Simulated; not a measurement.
# Dielectric response of MgSe (110) films, part 2 of 4

Wanted: ε of rocksalt MgSe (110) by finite fields on slabs, and the band edges against the vacuum where run.

Plane-wave DFT, PBEsol, built-in PAW.

So far, gap on the k-mesh (eV): step 2 (relaxation, 10 atoms, units 5) 0.774.

## Step 3: Atoms held, 10 atoms, units 5, field 0.1 V/Å

A sawtooth potential applies the field, turning back in the middle of the vacuum. With the dipole correction the typed value is the field outside the slab. The induced dipole is small, so the SCF threshold is tight.

input.yaml

```yaml
crystal:
  lattice:
    - [3.86080303, 0.0, 0.0]
    - [0.0, 5.46, 0.0]
    - [0.0, 0.0, 25.7216060506]
  atoms:
    - { symbol: Mg, position: [0.5, 0.5, 0.3599008299] }
    - { symbol: Se, position: [0.5, 0.0, 0.3479473883] }
    - { symbol: Mg, position: [0.0, 0.0, 0.4193358926] }
    - { symbol: Se, position: [0.0, 0.5, 0.4259294046] }
    - { symbol: Mg, position: [0.5, 0.5, 0.4999999693] }
    - { symbol: Se, position: [0.5, 0.0, 0.5000001223] }
    - { symbol: Mg, position: [0.0, 0.0, 0.5806639267] }
    - { symbol: Se, position: [0.0, 0.5, 0.5740706575] }
    - { symbol: Mg, position: [0.5, 0.5, 0.6400991762] }
    - { symbol: Se, position: [0.5, 0.0, 0.6520526324] }
kpoints:
  mp_grid: { grid: [8, 6, 1] }
hamiltonian:
  xc: pbesol
scf:
  occupations: { method: fixed }
  convergence: { dr2_threshold: 1.0e-10 }
efield:
  axis: 3
  dipole_correction: true
  ramp_position: 0.9592
  ramp_width: 0.0816
  amplitude: 0.1
output:
  write_potential: true
  write_density: true
  volumetric_format: npy
```

The run is started by

```bash
> dft run input.yaml --threads 4 --pin off --max-ram 12288MiB --backend cpu --events-out ev --progress --plain --runs-dir out
```

Numbers of over 12 decimals in the logs are rounded to 6 here.

What it wrote:

```text
[...]
Crystal: 10 atoms, lattice volume = 542.211 Å³
Basis set: ecut = 420 eV, 10639 PW (Γ)
Bands: 78, of which v1, the nominal top of the filled ones, is band 65 counted from 1 (64 counted from 0)
Symmetry: 4 space group operations
k-points: 20 of 48
[...]
SCF iter   1: F=—  HF=-36694.265385 eV  |F-HF|=—  |Δ(HF+E_count)|=         —  Δρ=2.38e-2  dr2=7.40e0  ethr=3.10e-3  p=0.117 e·Å  D=3.90e-2 V/Å  ΔV_dip=-1.00 eV  dr2_dipole=1.17e-3  V_vac-E_F(+/−)=7.65/6.36 eV  ⟨swp⟩=5.5  Hψ=4884  notcnv=0  defer=202
[...]
SCF iter  13: F=-36691.677501 eV  HF=-36691.677501 eV  |F-HF|=5.09e-11  |Δ(HF+E_count)|=  4.22e-10  Δρ=4.11e-8  dr2=9.95e-12  ethr=1.00e-12  p=0.107 e·Å  D=3.58e-2 V/Å  ΔV_dip=-0.92 eV  dr2_dipole=3.28e-15  V_vac-E_F(+/−)=5.42/4.05 eV  ⟨swp⟩=23.0  Hψ=7486  notcnv=0
SCF 1 converged in 13 iterations: F = -36691.677501 eV  dr2 = 9.95e-12
[...]
WARN: The output density's exchange-correlation potential varies sharply where the density is thin. Do not read a vacuum level from v_tot or v_xc, or from such a field of the output density. On a cell that repeats whose density bears no net charge and no dipole along the vacuum's axis use v_es (v_loc + v_h of the components); under efield.dipole_correction with no amplitude use v_es + v_field, which holds any externa [...]
SCF converged after 13 iterations
[...]
Free energy (F): -36691.677501 eV
[...]
Internal energy: -36691.677501 eV  (E = F + TS)
E sigma→0 (E₀):  -36691.677501 eV
Fermi energy:    0.096534 eV
Dipole field:    D = 0.035828 V/Å  (p = 0.107355 e·Å, saw-weighted, corrected)
Work function:   not extracted (applied field tilts the vacuum); planar V_es + V_field profile in the machine report
[...]
--- Band table (eV; the first three rows and the last of 20) ---
  k-point 0: bands = [... 61 lower, -0.7071, -0.3538, -0.0108, 0.0965, 0.8240, 1.7364, 2.3535, 3.4022, ... 9 higher]
  k-point 1: bands = [... 61 lower, -0.7387, -0.4104, -0.0561, 0.0546, 1.4326, 1.9050, 2.5909, 3.4860, ... 9 higher]
  k-point 2: bands = [... 61 lower, -0.7702, -0.5926, -0.1177, -0.0076, 2.1355, 2.4667, 3.0678, 3.3598, ... 9 higher]
  k-point 19: bands = [... 61 lower, -1.3803, -1.2897, -1.0012, -0.4688, 2.6817, 3.5656, 4.0354, 4.1214, ... 9 higher]
```

Elapsed: 35 s, on 4 threads of Arm Neoverse V1, shared host; peak memory 1.6 GiB; 2.3 min of CPU time.

Numbers from this step:

| Item | Value |
| --- | --- |
| gap on the k-mesh | 0.7275 eV |
| dipole along the normal | 0.1074 e·Å |

The dipole is 0.107 e·Å, and the gap on the mesh 0.727 eV.

## Step 4: Atoms held, 10 atoms, units 5, field -0.1 V/Å

Edit input.yaml of step 3 so:

```diff
@@ -28,3 +28,3 @@
   ramp_width: 0.0816
-  amplitude: 0.1
+  amplitude: -0.1
 output:
```

What it wrote:

```text
[...]
Crystal: 10 atoms, lattice volume = 542.211 Å³
Basis set: ecut = 420 eV, 10639 PW (Γ)
Bands: 78, of which v1, the nominal top of the filled ones, is band 65 counted from 1 (64 counted from 0)
Symmetry: 4 space group operations
k-points: 20 of 48
[...]
k-point 0: bands = [... 61 lower, -0.7071, -0.3538, -0.0108, 0.0965, 0.8240, 1.7364, 2.3535, 3.4022, ... 9 higher]
  k-point 1: bands = [... 61 lower, -0.7387, -0.4104, -0.0560, 0.0545, 1.4326, 1.9050, 2.5909, 3.4860, ... 9 higher]
  k-point 2: bands = [... 61 lower, -0.7702, -0.5926, -0.1177, -0.0077, 2.1356, 2.4667, 3.0678, 3.3598, ... 9 higher]
  k-point 19: bands = [... 61 lower, -1.3803, -1.2897, -1.0012, -0.4688, 2.6817, 3.5656, 4.0354, 4.1214, ... 9 higher]
[key lines of the parts left out:]
SCF converged after 13 iterations
Free energy (F): -36691.677502 eV
Fermi energy:    0.096498 eV
Dipole field:    D = -0.035830 V/Å  (p = -0.107363 e·Å, saw-weighted, corrected)
```

Wall time 34 s (4 threads); peak memory 1.6 GiB; 2.2 min of CPU time.

The dipole is -0.107 e·Å, and the gap on the mesh 0.728 eV.

## Step 5: Response with the atoms held, 10 atoms, units 5

This step: plane-wave DFT, PBEsol, built-in PAW; response to a field along the normal, atoms held.

The two fields give this film's response with the atoms held: the electronic part.

Numbers from this step:

- equivalent conductor thickness p/(ε₀AE): 9.216 Å
- distance between the outer atoms: 7.822 Å
- thickness: 9.652 Å

Local field over the applied field, running mean. From the potentials at -0.1 and 0.1 V/Å; running mean over 1.93 Å, taken twice. The local field over applied field by z:

z (Å), local field over applied field and a bar from the least value:
```
      4.5      0.996 ##############################
      5.0      0.990 ##############################
      5.5      0.975 #############################
      6.0      0.939 ############################
      6.5      0.869 ##########################
      7.0      0.757 ######################
      7.5      0.606 #################
      8.0      0.439 ###########
      8.5      0.288 ######
      9.0      0.180 ##
      9.5      0.125 
     10.0      0.115 
     10.5      0.127 
     11.0      0.141 #
     11.5      0.146 #
     12.0      0.144 #
     12.5      0.140 #
     13.0      0.139 #
     13.5      0.142 #
     14.0      0.146 #
     14.5      0.144 #
     15.0      0.134 #
     15.5      0.119 
     16.0      0.116 
     16.5      0.150 #
     17.0      0.234 ####
     17.5      0.368 #########
     18.0      0.532 ##############
     18.5      0.693 ####################
     19.0      0.825 ########################
     19.5      0.913 ###########################
     20.0      0.962 #############################
     20.5      0.985 ##############################
     21.0      0.994 ##############################
     21.5      0.998 ##############################
```

Electrons, planar mean, per unit field. The induced electron density by z:

z (Å), induced electron density (e/Å³ per V/Å) and a bar from the least value:
```
      4.5    0.00001 ###############
      5.0    0.00004 ###############
      5.5    0.00010 ################
      6.0    0.00026 #################
      6.5    0.00065 ###################
      7.0    0.00147 #######################
      7.5    0.00263 #############################
      8.0    0.00292 ##############################
      8.5    0.00142 ######################
      9.0    0.00074 ###################
      9.5    0.00035 #################
     10.0   -0.00083 ###########
     10.5   -0.00076 ###########
     11.0   -0.00003 ###############
     11.5    0.00067 ###################
     12.0    0.00002 ###############
     12.5   -0.00038 #############
     13.0    0.00011 ################
     13.5    0.00036 #################
     14.0   -0.00054 ############
     14.5   -0.00037 #############
     15.0    0.00037 #################
     15.5    0.00100 ####################
     16.0    0.00019 ################
     16.5   -0.00065 ############
     17.0   -0.00103 ##########
     17.5   -0.00229 ####
     18.0   -0.00300 
     18.5   -0.00199 #####
     19.0   -0.00095 ##########
     19.5   -0.00040 #############
     20.0   -0.00015 ##############
     20.5   -0.00006 ###############
     21.0   -0.00002 ###############
     21.5   -0.00001 ###############
```

By hand: between -0.1 and 0.1 V/Å the dipole changes by 0.2147 e·Å, a slope of 1.074 e·Å²/V. A perfect conductor of thickness t has p = ε₀AEt, so t = 180.95 × 1.074 / 21.080 = 9.22 Å (e/ε₀ = 180.95 V·Å, A in Å²).

The induced dipole is that of a conductor 9.22 Å thick.

## Step 6: Field on, atoms free, 10 atoms, field 0.05 V/Å

This step: plane-wave DFT, PBEsol, built-in PAW.

Now the atoms may follow the field. A weak field makes forces of meV/Å to tens of meV/Å, so the force tolerance is set well below the usual one.

Edit input.yaml of step 4 so:

```diff
@@ -26,5 +26,8 @@
   dipole_correction: true
-  ramp_position: 0.9592
-  ramp_width: 0.0816
-  amplitude: -0.1
+  ramp_position: 0.97
+  ramp_width: 0.06
+  amplitude: 0.05
+relax:
+  f_tol: 0.0006
+  max_steps: 70
 output:
```

What it wrote:

```text
[...]
Crystal: 10 atoms, lattice volume = 542.211 Å³
Basis set: ecut = 420 eV, 10639 PW (Γ), exchange–correlation on 54×80×360 points (8 copies of the dense FFT grid, shifted against one another)
Bands: 78, of which v1, the nominal top of the filled ones, is band 65 counted from 1 (64 counted from 0)
Symmetry: 4 space group operations
k-points: 20 of 48
[...]
SCF iter   1: F=—  HF=-36694.261061 eV  |F-HF|=—  |Δ(HF+E_count)|=         —  Δρ=2.38e-2  dr2=7.41e0  ethr=3.10e-3  p=0.058 e·Å  D=1.95e-2 V/Å  ΔV_dip=-0.50 eV  dr2_dipole=2.96e-4  V_vac-E_F(+/−)=7.36/6.69 eV  ⟨swp⟩=5.7  Hψ=4726  notcnv=0  defer=199
[...]
SCF iter  13: F=-36691.673317 eV  HF=-36691.673317 eV  |F-HF|=8.00e-11  |Δ(HF+E_count)|=   1.32e-9  Δρ=4.54e-8  dr2=1.18e-11  ethr=1.00e-12  p=0.054 e·Å  D=1.79e-2 V/Å  ΔV_dip=-0.46 eV  dr2_dipole=1.69e-19  V_vac-E_F(+/−)=5.13/4.42 eV  ⟨swp⟩=7.0  Hψ=7288  notcnv=0
SCF 1 converged in 13 iterations: F = -36691.673317 eV  dr2 = 1.18e-11
[...]
relax step   1: F+E_penalty+E_count = -36691.67331719 eV  Δ(F+E_penalty+E_count) = +0.000e0 eV  max|allowed force component| = 1.925e-2 eV/Å  Δτ_max = 0.0000 Å  (13 SCF iters, accepted)
[...]
SCF iter   9: F=-36691.673402 eV  HF=-36691.673402 eV  |F-HF|=1.75e-10  |Δ(HF+E_count)|=   1.65e-9  Δρ=7.90e-8  dr2=3.20e-11  ethr=1.00e-12  p=0.062 e·Å  D=2.07e-2 V/Å  ΔV_dip=-0.53 eV  dr2_dipole=2.18e-13  V_vac-E_F(+/−)=5.12/4.47 eV  ⟨swp⟩=7.2  Hψ=7252  notcnv=0
SCF 2 converged in 9 iterations: F = -36691.673402 eV  dr2 = 3.20e-11
relax step   2: F+E_penalty+E_count = -36691.67340168 eV  Δ(F+E_penalty+E_count) = -8.449e-5 eV  max|allowed force component| = 1.782e-2 eV/Å  Δτ_max = 0.0070 Å  (9 SCF iters, accepted)
SCF iter   1: F=—  HF=-36691.673608 eV  |F-HF|=—  |Δ(HF+E_count)|=         —  Δρ=6.22e-5  dr2=8.78e-5  ethr=9.00e-7  p=0.062 e·Å  D=2.07e-2 V/Å  ΔV_dip=-0.53 eV  dr2_dipole=3.45e-5  V_vac-E_F(+/−)=5.12/4.47 eV  ⟨swp⟩=3.6  Hψ=2445  notcnv=0  defer=220
[...]
SCF iter   8: F=-36691.673456 eV  HF=-36691.673456 eV  |F-HF|=4.73e-10  |Δ(HF+E_count)|=  9.82e-10  Δρ=1.33e-7  dr2=7.05e-11  ethr=1.00e-12  p=0.059 e·Å  D=1.98e-2 V/Å  ΔV_dip=-0.51 eV  dr2_dipole=1.78e-12  V_vac-E_F(+/−)=5.13/4.46 eV  ⟨swp⟩=7.2  Hψ=7102  notcnv=0
SCF 3 converged in 8 iterations: F = -36691.673456 eV  dr2 = 7.05e-11
relax step   3: F+E_penalty+E_count = -36691.67345587 eV  Δ(F+E_penalty+E_count) = -5.419e-5 eV  max|allowed force component| = 1.470e-3 eV/Å  Δτ_max = 0.0036 Å  (8 SCF iters, accepted)
SCF iter   1: F=—  HF=-36691.673456 eV  |F-HF|=—  |Δ(HF+E_count)|=         —  Δρ=3.96e-6  dr2=3.42e-7  ethr=1.95e-9  p=0.059 e·Å  D=1.98e-2 V/Å  ΔV_dip=-0.51 eV  dr2_dipole=1.34e-8  V_vac-E_F(+/−)=5.13/4.46 eV  ⟨swp⟩=2.4  Hψ=2338  notcnv=0  defer=178
[...]
SCF iter   5: F=-36691.673456 eV  HF=-36691.673456 eV  |F-HF|=5.09e-11  |Δ(HF+E_count)|=  4.22e-10  Δρ=1.18e-7  dr2=6.50e-11  ethr=1.00e-12  p=0.059 e·Å  D=1.98e-2 V/Å  ΔV_dip=-0.51 eV  dr2_dipole=1.24e-13  V_vac-E_F(+/−)=5.13/4.46 eV  ⟨swp⟩=6.0  Hψ=7973  notcnv=0
SCF 4 converged in 5 iterations: F = -36691.673456 eV  dr2 = 6.50e-11
relax step   4: F+E_penalty+E_count = -36691.67345632 eV  Δ(F+E_penalty+E_count) = -4.512e-7 eV  max|allowed force component| = 5.890e-4 eV/Å  Δτ_max = 0.0002 Å  (5 SCF iters, accepted)
NSCF: frozen V_eff on 20 k-points
the search or the solves at the SCF's close seem to have found levels that the self-consistency loop had missed (the run counts 1). By its estimate they hold under 1e-12 electrons; where the run keeps them, the occupations were computed again with them
SCF converged after 5 iterations
[...]
Free energy (F): -36691.673456 eV
[...]
Internal energy: -36691.673456 eV  (E = F + TS)
E sigma→0 (E₀):  -36691.673456 eV
Fermi energy:    0.056582 eV
Dipole field:    D = 0.019751 V/Å  (p = 0.059181 e·Å, saw-weighted, corrected)
Work function:   not extracted (applied field tilts the vacuum); planar V_es + V_field profile in the machine report
[...]
--- Forces (eV/Å), atoms counted from 1 ---
  atom   1  Mg     0.00000000     0.00000000     0.00048724
  atom   2  Se     0.00000000     0.00000000     0.00009982
  atom   3  Mg     0.00000000     0.00000000    -0.00023877
  atom   4  Se     0.00000000     0.00000000    -0.00058487
  atom   5  Mg     0.00000000     0.00000000     0.00031311
  atom   6  Se     0.00000000     0.00000000     0.00018608
  atom   7  Mg     0.00000000     0.00000000    -0.00024452
  atom   8  Se     0.00000000     0.00000000    -0.00058900
  atom   9  Mg     0.00000000     0.00000000     0.00048567
  atom  10  Se     0.00000000     0.00000000     0.00008512
  max |Σ_I F_I| component: 1.25e-7 eV/Å
--- Band table (eV; the first three rows and the last of 20) ---
  k-point 0: bands = [... 61 lower, -0.7074, -0.3533, 0.0299, 0.0566, 0.8278, 1.7352, 2.3552, 3.4046, ... 9 higher]
  k-point 1: bands = [... 61 lower, -0.7399, -0.4101, -0.0150, 0.0146, 1.4402, 1.9004, 2.5924, 3.4901, ... 9 higher]
  k-point 2: bands = [... 61 lower, -0.7739, -0.5920, -0.0782, -0.0464, 2.1525, 2.4526, 3.0701, 3.3593, ... 9 higher]
  k-point 19: bands = [... 61 lower, -1.3778, -1.2903, -1.0024, -0.4703, 2.6860, 3.5635, 4.0373, 4.1264, ... 9 higher]
--- Relaxed structure (4 steps of the walk, 4 accepted, 0 SCFs on fresh bases) ---
  F+E_penalty+E_count = -36691.67345632 eV   max|allowed force component| = 5.890e-4 eV/Å
  atoms:
    - { symbol: Mg, position: [0.5, 0.5, 0.360022] }
    - { symbol: Se, position: [0.5, 0.0, 0.347834] }
    - { symbol: Mg, position: [0.0, 0.0, 0.419329] }
    - { symbol: Se, position: [0.0, 0.5, 0.425962] }
    - { symbol: Mg, position: [0.5, 0.5, 0.500119] }
    - { symbol: Se, position: [0.5, 0.0, 0.499866] }
    - { symbol: Mg, position: [0.0, 0.0, 0.580641] }
    - { symbol: Se, position: [0.0, 0.5, 0.574097] }
    - { symbol: Mg, position: [0.5, 0.5, 0.640215] }
    - { symbol: Se, position: [0.5, 0.0, 0.651914] }
```

The job ended after 78 s (4 threads; peak memory 1.4 GiB).

No atom moved by 0.005 Å in the relaxation.

This step gave:

```
gap on the k-mesh       : 0.7713 eV
dipole along the normal : 0.05918 e·Å
```

The relaxation took 4 steps and lowered the energy by 1.4e-4 eV; the largest force on the free atoms ends at 5.9e-4 eV/Å.

The dipole is 0.0592 e·Å, and the gap on the mesh 0.771 eV.

## Step 7: Field on, atoms free, 10 atoms, field -0.05 V/Å

The opposite sign, again from the field-free geometry; the difference of the two cancels what relaxes without a field.

Edit input.yaml of step 6 so:

```diff
@@ -28,3 +28,3 @@
   ramp_width: 0.06
-  amplitude: 0.05
+  amplitude: -0.05
 relax:
```

What it wrote:

```text
[...]
Crystal: 10 atoms, lattice volume = 542.211 Å³
Basis set: ecut = 420 eV, 10639 PW (Γ), exchange–correlation on 54×80×360 points (8 copies of the dense FFT grid, shifted against one another)
Bands: 78, of which v1, the nominal top of the filled ones, is band 65 counted from 1 (64 counted from 0)
Symmetry: 4 space group operations
k-points: 20 of 48
[...]
- { symbol: Se, position: [0.5, 0.0, 0.348086] }
    - { symbol: Mg, position: [0.0, 0.0, 0.419359] }
    - { symbol: Se, position: [0.0, 0.5, 0.425903] }
    - { symbol: Mg, position: [0.5, 0.5, 0.499881] }
    - { symbol: Se, position: [0.5, 0.0, 0.500134] }
    - { symbol: Mg, position: [0.0, 0.0, 0.580671] }
    - { symbol: Se, position: [0.0, 0.5, 0.574038] }
    - { symbol: Mg, position: [0.5, 0.5, 0.639978] }
    - { symbol: Se, position: [0.5, 0.0, 0.652166] }
[key lines of the parts left out:]
SCF converged after 5 iterations
Free energy (F): -36691.673456 eV
Fermi energy:    0.056582 eV
Dipole field:    D = -0.019751 V/Å  (p = -0.059182 e·Å, saw-weighted, corrected)
```

It took 78 s on 4 threads; peak memory 1.4 GiB; 5.1 min of CPU time.

No atom moved by 0.005 Å in the relaxation.

The relaxation took 4 steps and lowered the energy by 1.4e-4 eV; the largest force on the free atoms ends at 5.9e-4 eV/Å.

The dipole is -0.0592 e·Å, and the gap on the mesh 0.771 eV.

## Step 8: Response with the atoms relaxed, 10 atoms, units 5

This step: plane-wave DFT, PBEsol, built-in PAW; response to a field along the normal, atoms relaxed.

The two relaxed runs give the static response.

This step gave:

```
equivalent conductor thickness p/(ε₀AE) : 10.16 Å
distance between the outer atoms        : 7.821 Å
```

Local field over the applied field, running mean. From the potentials at -0.05 and 0.05 V/Å; running mean over 1.93 Å, taken twice. The local field over applied field by z:

z (Å), local field over applied field and a bar from the least value:
```
      4.5      0.996 ##############################
      5.0      0.990 ##############################
      5.5      0.972 #############################
      6.0      0.923 ############################
      6.5      0.821 #########################
      7.0      0.730 ######################
      7.5      0.581 ##################
      8.0      0.400 ############
      8.5      0.261 ########
      9.0      0.055 ##
      9.5     -0.011 
     10.0     -0.006 
     10.5      0.027 #
     11.0      0.128 ####
     11.5      0.079 ###
     12.0      0.087 ###
     12.5      0.037 #
     13.0     -0.010 
     13.5      0.088 ###
     14.0      0.067 ##
     14.5      0.117 ####
     15.0      0.082 ###
     15.5     -0.011 
     16.0      0.000 
     16.5      0.000 
     17.0      0.172 #####
     17.5      0.345 ###########
     18.0      0.492 ###############
     18.5      0.677 ####################
     19.0      0.779 #######################
     19.5      0.881 ###########################
     20.0      0.956 #############################
     20.5      0.984 ##############################
     21.0      0.994 ##############################
     21.5      0.998 ##############################
```

The induced dipole is that of a conductor 10.16 Å thick.

[end of part 2 of 4]

[Logs are printed without paths, hosts, clocks, repeated set-up lines and the standing remarks that a program may print on its own settings, such as how far it seeks lower states.]

[Hosts, paths, dates, database ids (printed as entryN), source tags and the programs' standing remarks are cut or masked in the printed files.]

[Maps of the electrostatic potential energy from the program leave out the sawtooth potential of an applied field or a dipole correction, so their vacuum need not be flat; planar profiles and work functions include it.]
